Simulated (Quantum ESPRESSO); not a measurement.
# 1T-ZrS2, 1 layer: a series in biaxial strain, part 4 of 6

Wanted: a table for 1T-ZrS2, 1 layer against biaxial strain, and what can be fitted to it.

Quantum ESPRESSO 7.5; plane-wave DFT, PBE, GBRV ultrasoft pseudopotentials.

So far. Step 3 (Relaxation with pw.x, -4 %): The relaxation lowers the energy by 19 meV an atom. Step 6 (Bands along a path, -4 %): Along this path the valence top lies at Γ and the conduction bottom at M.

## 7. Relaxing the ions, -3 %

File m1.relax.in:

```
&control
  prefix = 'm1.relax'
  outdir = './out'
  pseudo_dir = './pseudo'
  nstep = 40
  forc_conv_thr = 0.0003
  calculation = 'relax'
  tstress = .true.
/
&system
  ibrav = 0
  nat = 3
  ntyp = 2
  ecutwfc = 50
  ecutrho = 250
  occupations = 'smearing'
  smearing = 'fd'
  degauss = 0.002
/
&electrons
  conv_thr = 1e-09
  mixing_beta = 0.4
  electron_maxstep = 120
  mixing_mode = 'plain'
/
&ions
/
ATOMIC_SPECIES
  S   32.0600  s_pbe_v1.4.uspp.F.UPF
  Zr  91.2240  zr_pbe_v1.uspp.F.UPF
CELL_PARAMETERS angstrom
  3.57370135788000 0.00000000000000 0.00000000000000
  -1.78685067894000 3.09491616146000 0.00000000000000
  0.00000000000000 0.00000000000000 18.15080413000000
ATOMIC_POSITIONS crystal
  S   0.666666666700 0.333333333300 0.420246607000
  Zr  0.000000000000 0.000000000000 0.500000000000
  S   0.333333333300 0.666666666700 0.579753393000
K_POINTS automatic
  12 12 1 0 0 0
```

Run with:

```console
$ OMP_NUM_THREADS=1 mpirun -n 4 pw.x -nk 4 -in m1.relax.in > m1.relax.out
```

Output:

```text
[banner, memory and clock lines left out]
Program PWSCF v.7.5 starts
[...]
Message from routine setup:
[...]
number of electrons       =        24.00
     number of Kohn-Sham states=           16
     kinetic-energy cutoff     =      50.0000  Ry
     charge density cutoff     =     250.0000  Ry
[...]
number of k points=    19  Fermi-Dirac smearing, width (Ry)=  0.0020
[...]
Dense  grid:    90077 G-vectors     FFT dimensions: (  36,  36, 180)
[...]
negative rho (up, down):  6.026E-02 0.000E+00
     Starting wfcs are   21 randomized atomic wfcs
[...]
negative rho (up, down):  6.129E-02 0.000E+00
[...]
estimated scf accuracy    <       0.18205187 Ry
[...]
negative rho (up, down):  6.212E-02 0.000E+00
[...]
estimated scf accuracy    <       0.02576593 Ry
[...]
negative rho (up, down):  6.259E-02 0.000E+00
[...]
estimated scf accuracy    <       0.00844476 Ry
[...]
negative rho (up, down):  6.314E-02 0.000E+00
[...]
estimated scf accuracy    <       0.00135415 Ry
[...]
negative rho (up, down):  6.319E-02 0.000E+00
[...]
estimated scf accuracy    <       0.00031552 Ry
[...]
negative rho (up, down):  6.317E-02 0.000E+00
[...]
estimated scf accuracy    <       0.00001686 Ry
[...]
negative rho (up, down):  6.315E-02 0.000E+00
[...]
estimated scf accuracy    <       0.00001915 Ry
[...]
negative rho (up, down):  6.314E-02 0.000E+00
[...]
estimated scf accuracy    <       0.00000006 Ry
[...]
negative rho (up, down):  6.314E-02 0.000E+00
[...]
estimated scf accuracy    <       0.00000020 Ry
[...]
negative rho (up, down):  6.314E-02 0.000E+00
[...]
estimated scf accuracy    <       0.00000021 Ry
[...]
negative rho (up, down):  6.314E-02 0.000E+00
[...]
estimated scf accuracy    <          1.6E-09 Ry
[...]
negative rho (up, down):  6.314E-02 0.000E+00
[...]
the Fermi energy is    -1.2821 ev
!    total energy              =    -147.68676093 Ry
     estimated scf accuracy    <          1.8E-10 Ry
     smearing contrib. (-TS)   =      -0.00000000 Ry
     internal energy E=F+TS    =    -147.68676093 Ry
[...]
one-electron contribution =    -656.72835471 Ry
     hartree contribution      =     328.92466419 Ry
     xc contribution           =     -34.77927532 Ry
     ewald contribution        =     214.89620491 Ry
     convergence has been achieved in  12 iterations
     negative rho (up, down):  6.314E-02 0.000E+00
[...]
Total force =     0.034784     Total SCF correction =     0.000027
[...]
negative rho (up, down):  6.314E-02 0.000E+00
[...]
negative rho (up, down):  6.315E-02 0.000E+00
[...]
negative rho (up, down):  6.315E-02 0.000E+00
[...]
estimated scf accuracy    <       0.00013097 Ry
[...]
negative rho (up, down):  6.315E-02 0.000E+00
[...]
estimated scf accuracy    <       0.00007482 Ry
[...]
negative rho (up, down):  6.314E-02 0.000E+00
[...]
estimated scf accuracy    <       0.00000218 Ry
[...]
negative rho (up, down):  6.314E-02 0.000E+00
[...]
estimated scf accuracy    <       0.00000222 Ry
[...]
negative rho (up, down):  6.314E-02 0.000E+00
[...]
estimated scf accuracy    <       0.00000003 Ry
[...]
negative rho (up, down):  6.314E-02 0.000E+00
[...]
the Fermi energy is    -1.2927 ev
!    total energy              =    -147.68781376 Ry
     estimated scf accuracy    <          7.9E-10 Ry
     smearing contrib. (-TS)   =      -0.00000000 Ry
     internal energy E=F+TS    =    -147.68781376 Ry
[...]
one-electron contribution =    -654.39123759 Ry
     hartree contribution      =     327.74879615 Ry
     xc contribution           =     -34.76371069 Ry
     ewald contribution        =     213.71833837 Ry
     convergence has been achieved in   6 iterations
     negative rho (up, down):  6.314E-02 0.000E+00
[...]
Total force =     0.025776     Total SCF correction =     0.000035
[...]
negative rho (up, down):  6.314E-02 0.000E+00
[...]
negative rho (up, down):  6.315E-02 0.000E+00
[...]
negative rho (up, down):  6.315E-02 0.000E+00
[...]
estimated scf accuracy    <       0.00015970 Ry
[...]
negative rho (up, down):  6.314E-02 0.000E+00
[...]
estimated scf accuracy    <       0.00009791 Ry
[...]
negative rho (up, down):  6.314E-02 0.000E+00
[...]
estimated scf accuracy    <       0.00000275 Ry
[...]
negative rho (up, down):  6.314E-02 0.000E+00
[...]
estimated scf accuracy    <       0.00000300 Ry
[...]
negative rho (up, down):  6.313E-02 0.000E+00
[...]
estimated scf accuracy    <       0.00000003 Ry
[...]
negative rho (up, down):  6.313E-02 0.000E+00
[...]
estimated scf accuracy    <          1.0E-09 Ry
[...]
negative rho (up, down):  6.313E-02 0.000E+00
[...]
estimated scf accuracy    <          2.4E-10 Ry
[...]
negative rho (up, down):  6.313E-02 0.000E+00
[...]
estimated scf accuracy    <          2.4E-10 Ry
[...]
negative rho (up, down):  6.313E-02 0.000E+00
[...]
the Fermi energy is    -1.3035 ev
!    total energy              =    -147.68861245 Ry
     estimated scf accuracy    <          3.7E-12 Ry
     smearing contrib. (-TS)   =      -0.00000000 Ry
     internal energy E=F+TS    =    -147.68861245 Ry
[...]
one-electron contribution =    -651.81938385 Ry
     hartree contribution      =     326.45522764 Ry
     xc contribution           =     -34.74672558 Ry
     ewald contribution        =     212.42226935 Ry
     convergence has been achieved in   9 iterations
     negative rho (up, down):  6.313E-02 0.000E+00
[...]
Total force =     0.015998     Total SCF correction =     0.000004
[...]
negative rho (up, down):  6.313E-02 0.000E+00
[...]
negative rho (up, down):  6.315E-02 0.000E+00
[...]
negative rho (up, down):  6.315E-02 0.000E+00
[...]
estimated scf accuracy    <       0.00037527 Ry
[...]
negative rho (up, down):  6.314E-02 0.000E+00
[...]
estimated scf accuracy    <       0.00025731 Ry
[...]
negative rho (up, down):  6.314E-02 0.000E+00
[...]
estimated scf accuracy    <       0.00000785 Ry
[...]
negative rho (up, down):  6.313E-02 0.000E+00
[...]
estimated scf accuracy    <       0.00000908 Ry
[...]
negative rho (up, down):  6.313E-02 0.000E+00
[...]
estimated scf accuracy    <       0.00000008 Ry
[...]
negative rho (up, down):  6.313E-02 0.000E+00
[...]
estimated scf accuracy    <          9.5E-09 Ry
[...]
negative rho (up, down):  6.313E-02 0.000E+00
[...]
estimated scf accuracy    <          2.7E-09 Ry
[...]
negative rho (up, down):  6.313E-02 0.000E+00
[...]
estimated scf accuracy    <          4.6E-10 Ry
[...]
negative rho (up, down):  6.313E-02 0.000E+00
[...]
the Fermi energy is    -1.3169 ev
!    total energy              =    -147.68911605 Ry
     estimated scf accuracy    <          7.8E-11 Ry
     smearing contrib. (-TS)   =      -0.00000000 Ry
     internal energy E=F+TS    =    -147.68911604 Ry
[...]
one-electron contribution =    -647.95938616 Ry
     hartree contribution      =     324.51418504 Ry
     xc contribution           =     -34.72149295 Ry
     ewald contribution        =     210.47757803 Ry
     convergence has been achieved in   9 iterations
     negative rho (up, down):  6.313E-02 0.000E+00
[...]
Total force =     0.001599     Total SCF correction =     0.000021
[...]
negative rho (up, down):  6.313E-02 0.000E+00
[...]
negative rho (up, down):  6.313E-02 0.000E+00
[...]
negative rho (up, down):  6.313E-02 0.000E+00
[...]
estimated scf accuracy    <       0.00000461 Ry
[...]
negative rho (up, down):  6.313E-02 0.000E+00
[...]
estimated scf accuracy    <       0.00000311 Ry
[...]
negative rho (up, down):  6.313E-02 0.000E+00
[...]
estimated scf accuracy    <       0.00000008 Ry
[...]
negative rho (up, down):  6.313E-02 0.000E+00
[...]
estimated scf accuracy    <       0.00000010 Ry
[...]
negative rho (up, down):  6.313E-02 0.000E+00
[...]
estimated scf accuracy    <          9.4E-10 Ry
[...]
negative rho (up, down):  6.313E-02 0.000E+00
[...]
estimated scf accuracy    <          3.0E-10 Ry
[...]
negative rho (up, down):  6.313E-02 0.000E+00
[...]
estimated scf accuracy    <          5.2E-11 Ry
[...]
negative rho (up, down):  6.313E-02 0.000E+00
[...]
the Fermi energy is    -1.3183 ev
!    total energy              =    -147.68912122 Ry
     estimated scf accuracy    <          2.0E-12 Ry
     smearing contrib. (-TS)   =      -0.00000000 Ry
     internal energy E=F+TS    =    -147.68912122 Ry
[...]
one-electron contribution =    -647.53047884 Ry
     hartree contribution      =     324.29848299 Ry
     xc contribution           =     -34.71870860 Ry
     ewald contribution        =     210.26158322 Ry
     convergence has been achieved in   8 iterations
     negative rho (up, down):  6.313E-02 0.000E+00
[...]
Total force =     0.000025     Total SCF correction =     0.000004
[...]
negative rho (up, down):  6.313E-02 0.000E+00
[...]
```

Elapsed: 68 s, on 4 MPI ranks of Intel Xeon Platinum 8488C (Sapphire Rapids), shared host; peak memory 0.69 GiB; 4.5 min of CPU time.

Step by step:

```tsv
step	energy less that of the first step (eV)	largest force (eV/Å)
1	0.0000	0.6324
2	-0.0143	0.4686
3	-0.0252	0.2908
4	-0.0320	0.0291
5	-0.0321	0.0005
```

The atoms that moved most (Å):

```tsv
atom	dx	dy	dz	length
S3	0.000	0.000	0.051	0.051
S1	0.000	0.000	-0.051	0.051
```

The relaxed structure:

```xyz
3
Lattice="3.5737 0.0000 0.0000 -1.7869 3.0949 0.0000 0.0000 0.0000 18.1508" Properties=species:S:1:pos:R:3
S     1.7869    1.0316    7.5766
Zr    0.0000    0.0000    9.0754
S     0.0000    2.0633   10.5742
```

The relaxation lowers the energy by 11 meV an atom.

Numbers from this step:

- free energy: -2009.4129 eV
- Fermi energy: -1.318 eV

## 8. Self-consistent run, -3 %

File m1.scf.in:

```
&control
  prefix = 'm1.scf'
  outdir = './out'
  pseudo_dir = './pseudo'
  calculation = 'scf'
  tprnfor = .true.
/
&system
  ibrav = 0
  nat = 3
  ntyp = 2
  ecutwfc = 40
  ecutrho = 200
  occupations = 'smearing'
  smearing = 'fd'
  degauss = 0.002
  nbnd = 16
/
&electrons
  conv_thr = 1e-09
  mixing_beta = 0.4
  electron_maxstep = 120
  mixing_mode = 'plain'
/
ATOMIC_SPECIES
  S   32.0600  s_pbe_v1.4.uspp.F.UPF
  Zr  91.2240  zr_pbe_v1.uspp.F.UPF
CELL_PARAMETERS angstrom
  3.57370135788000 0.00000000000000 0.00000000000000
  -1.78685067894000 3.09491616146000 0.00000000000000
  0.00000000000000 0.00000000000000 18.15080413000000
ATOMIC_POSITIONS crystal
  S   0.666666666700 0.333333333300 0.417426119900
  Zr  0.000000000000 0.000000000000 0.500000000000
  S   0.333333333300 0.666666666700 0.582573880100
K_POINTS automatic
  12 12 1 0 0 0
```

Run with:

```console
$ OMP_NUM_THREADS=1 mpirun -n 4 pw.x -nk 4 -in m1.scf.in > m1.scf.out
```

Output:

```text
[banner, memory and clock lines left out]
Program PWSCF v.7.5 starts
[...]
Message from routine setup:
[...]
number of electrons       =        24.00
     number of Kohn-Sham states=           16
     kinetic-energy cutoff     =      40.0000  Ry
     charge density cutoff     =     200.0000  Ry
[...]
number of k points=    19  Fermi-Dirac smearing, width (Ry)=  0.0020
[...]
Dense  grid:    64751 G-vectors     FFT dimensions: (  32,  32, 160)
[...]
negative rho (up, down):  6.060E-02 0.000E+00
     Starting wfcs are   21 randomized atomic wfcs
[...]
negative rho (up, down):  6.139E-02 0.000E+00
[...]
estimated scf accuracy    <       0.18400381 Ry
[...]
negative rho (up, down):  6.204E-02 0.000E+00
[...]
estimated scf accuracy    <       0.03437981 Ry
[...]
negative rho (up, down):  6.252E-02 0.000E+00
[...]
estimated scf accuracy    <       0.01058575 Ry
[...]
negative rho (up, down):  6.305E-02 0.000E+00
[...]
estimated scf accuracy    <       0.00138267 Ry
[...]
negative rho (up, down):  6.310E-02 0.000E+00
[...]
estimated scf accuracy    <       0.00038793 Ry
[...]
negative rho (up, down):  6.308E-02 0.000E+00
[...]
estimated scf accuracy    <       0.00000807 Ry
[...]
negative rho (up, down):  6.307E-02 0.000E+00
[...]
estimated scf accuracy    <       0.00002665 Ry
[...]
negative rho (up, down):  6.306E-02 0.000E+00
[...]
estimated scf accuracy    <       0.00000049 Ry
[...]
negative rho (up, down):  6.305E-02 0.000E+00
[...]
estimated scf accuracy    <       0.00000005 Ry
[...]
negative rho (up, down):  6.305E-02 0.000E+00
[...]
estimated scf accuracy    <       0.00000003 Ry
[...]
negative rho (up, down):  6.305E-02 0.000E+00
[...]
estimated scf accuracy    <          2.9E-09 Ry
[...]
negative rho (up, down):  6.305E-02 0.000E+00
[...]
the Fermi energy is    -1.3182 ev
!    total energy              =    -147.68904859 Ry
     estimated scf accuracy    <          2.1E-10 Ry
     smearing contrib. (-TS)   =      -0.00000000 Ry
     internal energy E=F+TS    =    -147.68904859 Ry
[...]
one-electron contribution =    -647.53031164 Ry
     hartree contribution      =     324.29829319 Ry
     xc contribution           =     -34.71861335 Ry
     ewald contribution        =     210.26158321 Ry
     convergence has been achieved in  12 iterations
     negative rho (up, down):  6.305E-02 0.000E+00
[...]
Total force =     0.000118     Total SCF correction =     0.000024
[...]
```

Elapsed: 13 s, on 4 MPI ranks; peak memory 0.51 GiB.

This step gave:

| Property | Result |
| --- | --- |
| free energy | -2009.4119 eV |
| valence top, on the run's zero | -1.724 eV |
| conduction bottom, on the run's zero | -0.8965 eV |
| gap by band count | 0.8273 eV |

(Continued in part 5 of 6.)

[Logs are printed without paths, hosts, clocks, repeated set-up lines and the standing remarks that a program may print on its own settings, such as how far it seeks lower states.]

[Hosts, paths, dates, database ids (printed as entryN), source tags and the programs' standing remarks are cut or masked in the printed files.]

[Maps of the electrostatic potential energy from the unnamed code leave out the sawtooth potential of an applied field or a dipole correction, so their vacuum need not be flat; planar profiles and work functions include it.]
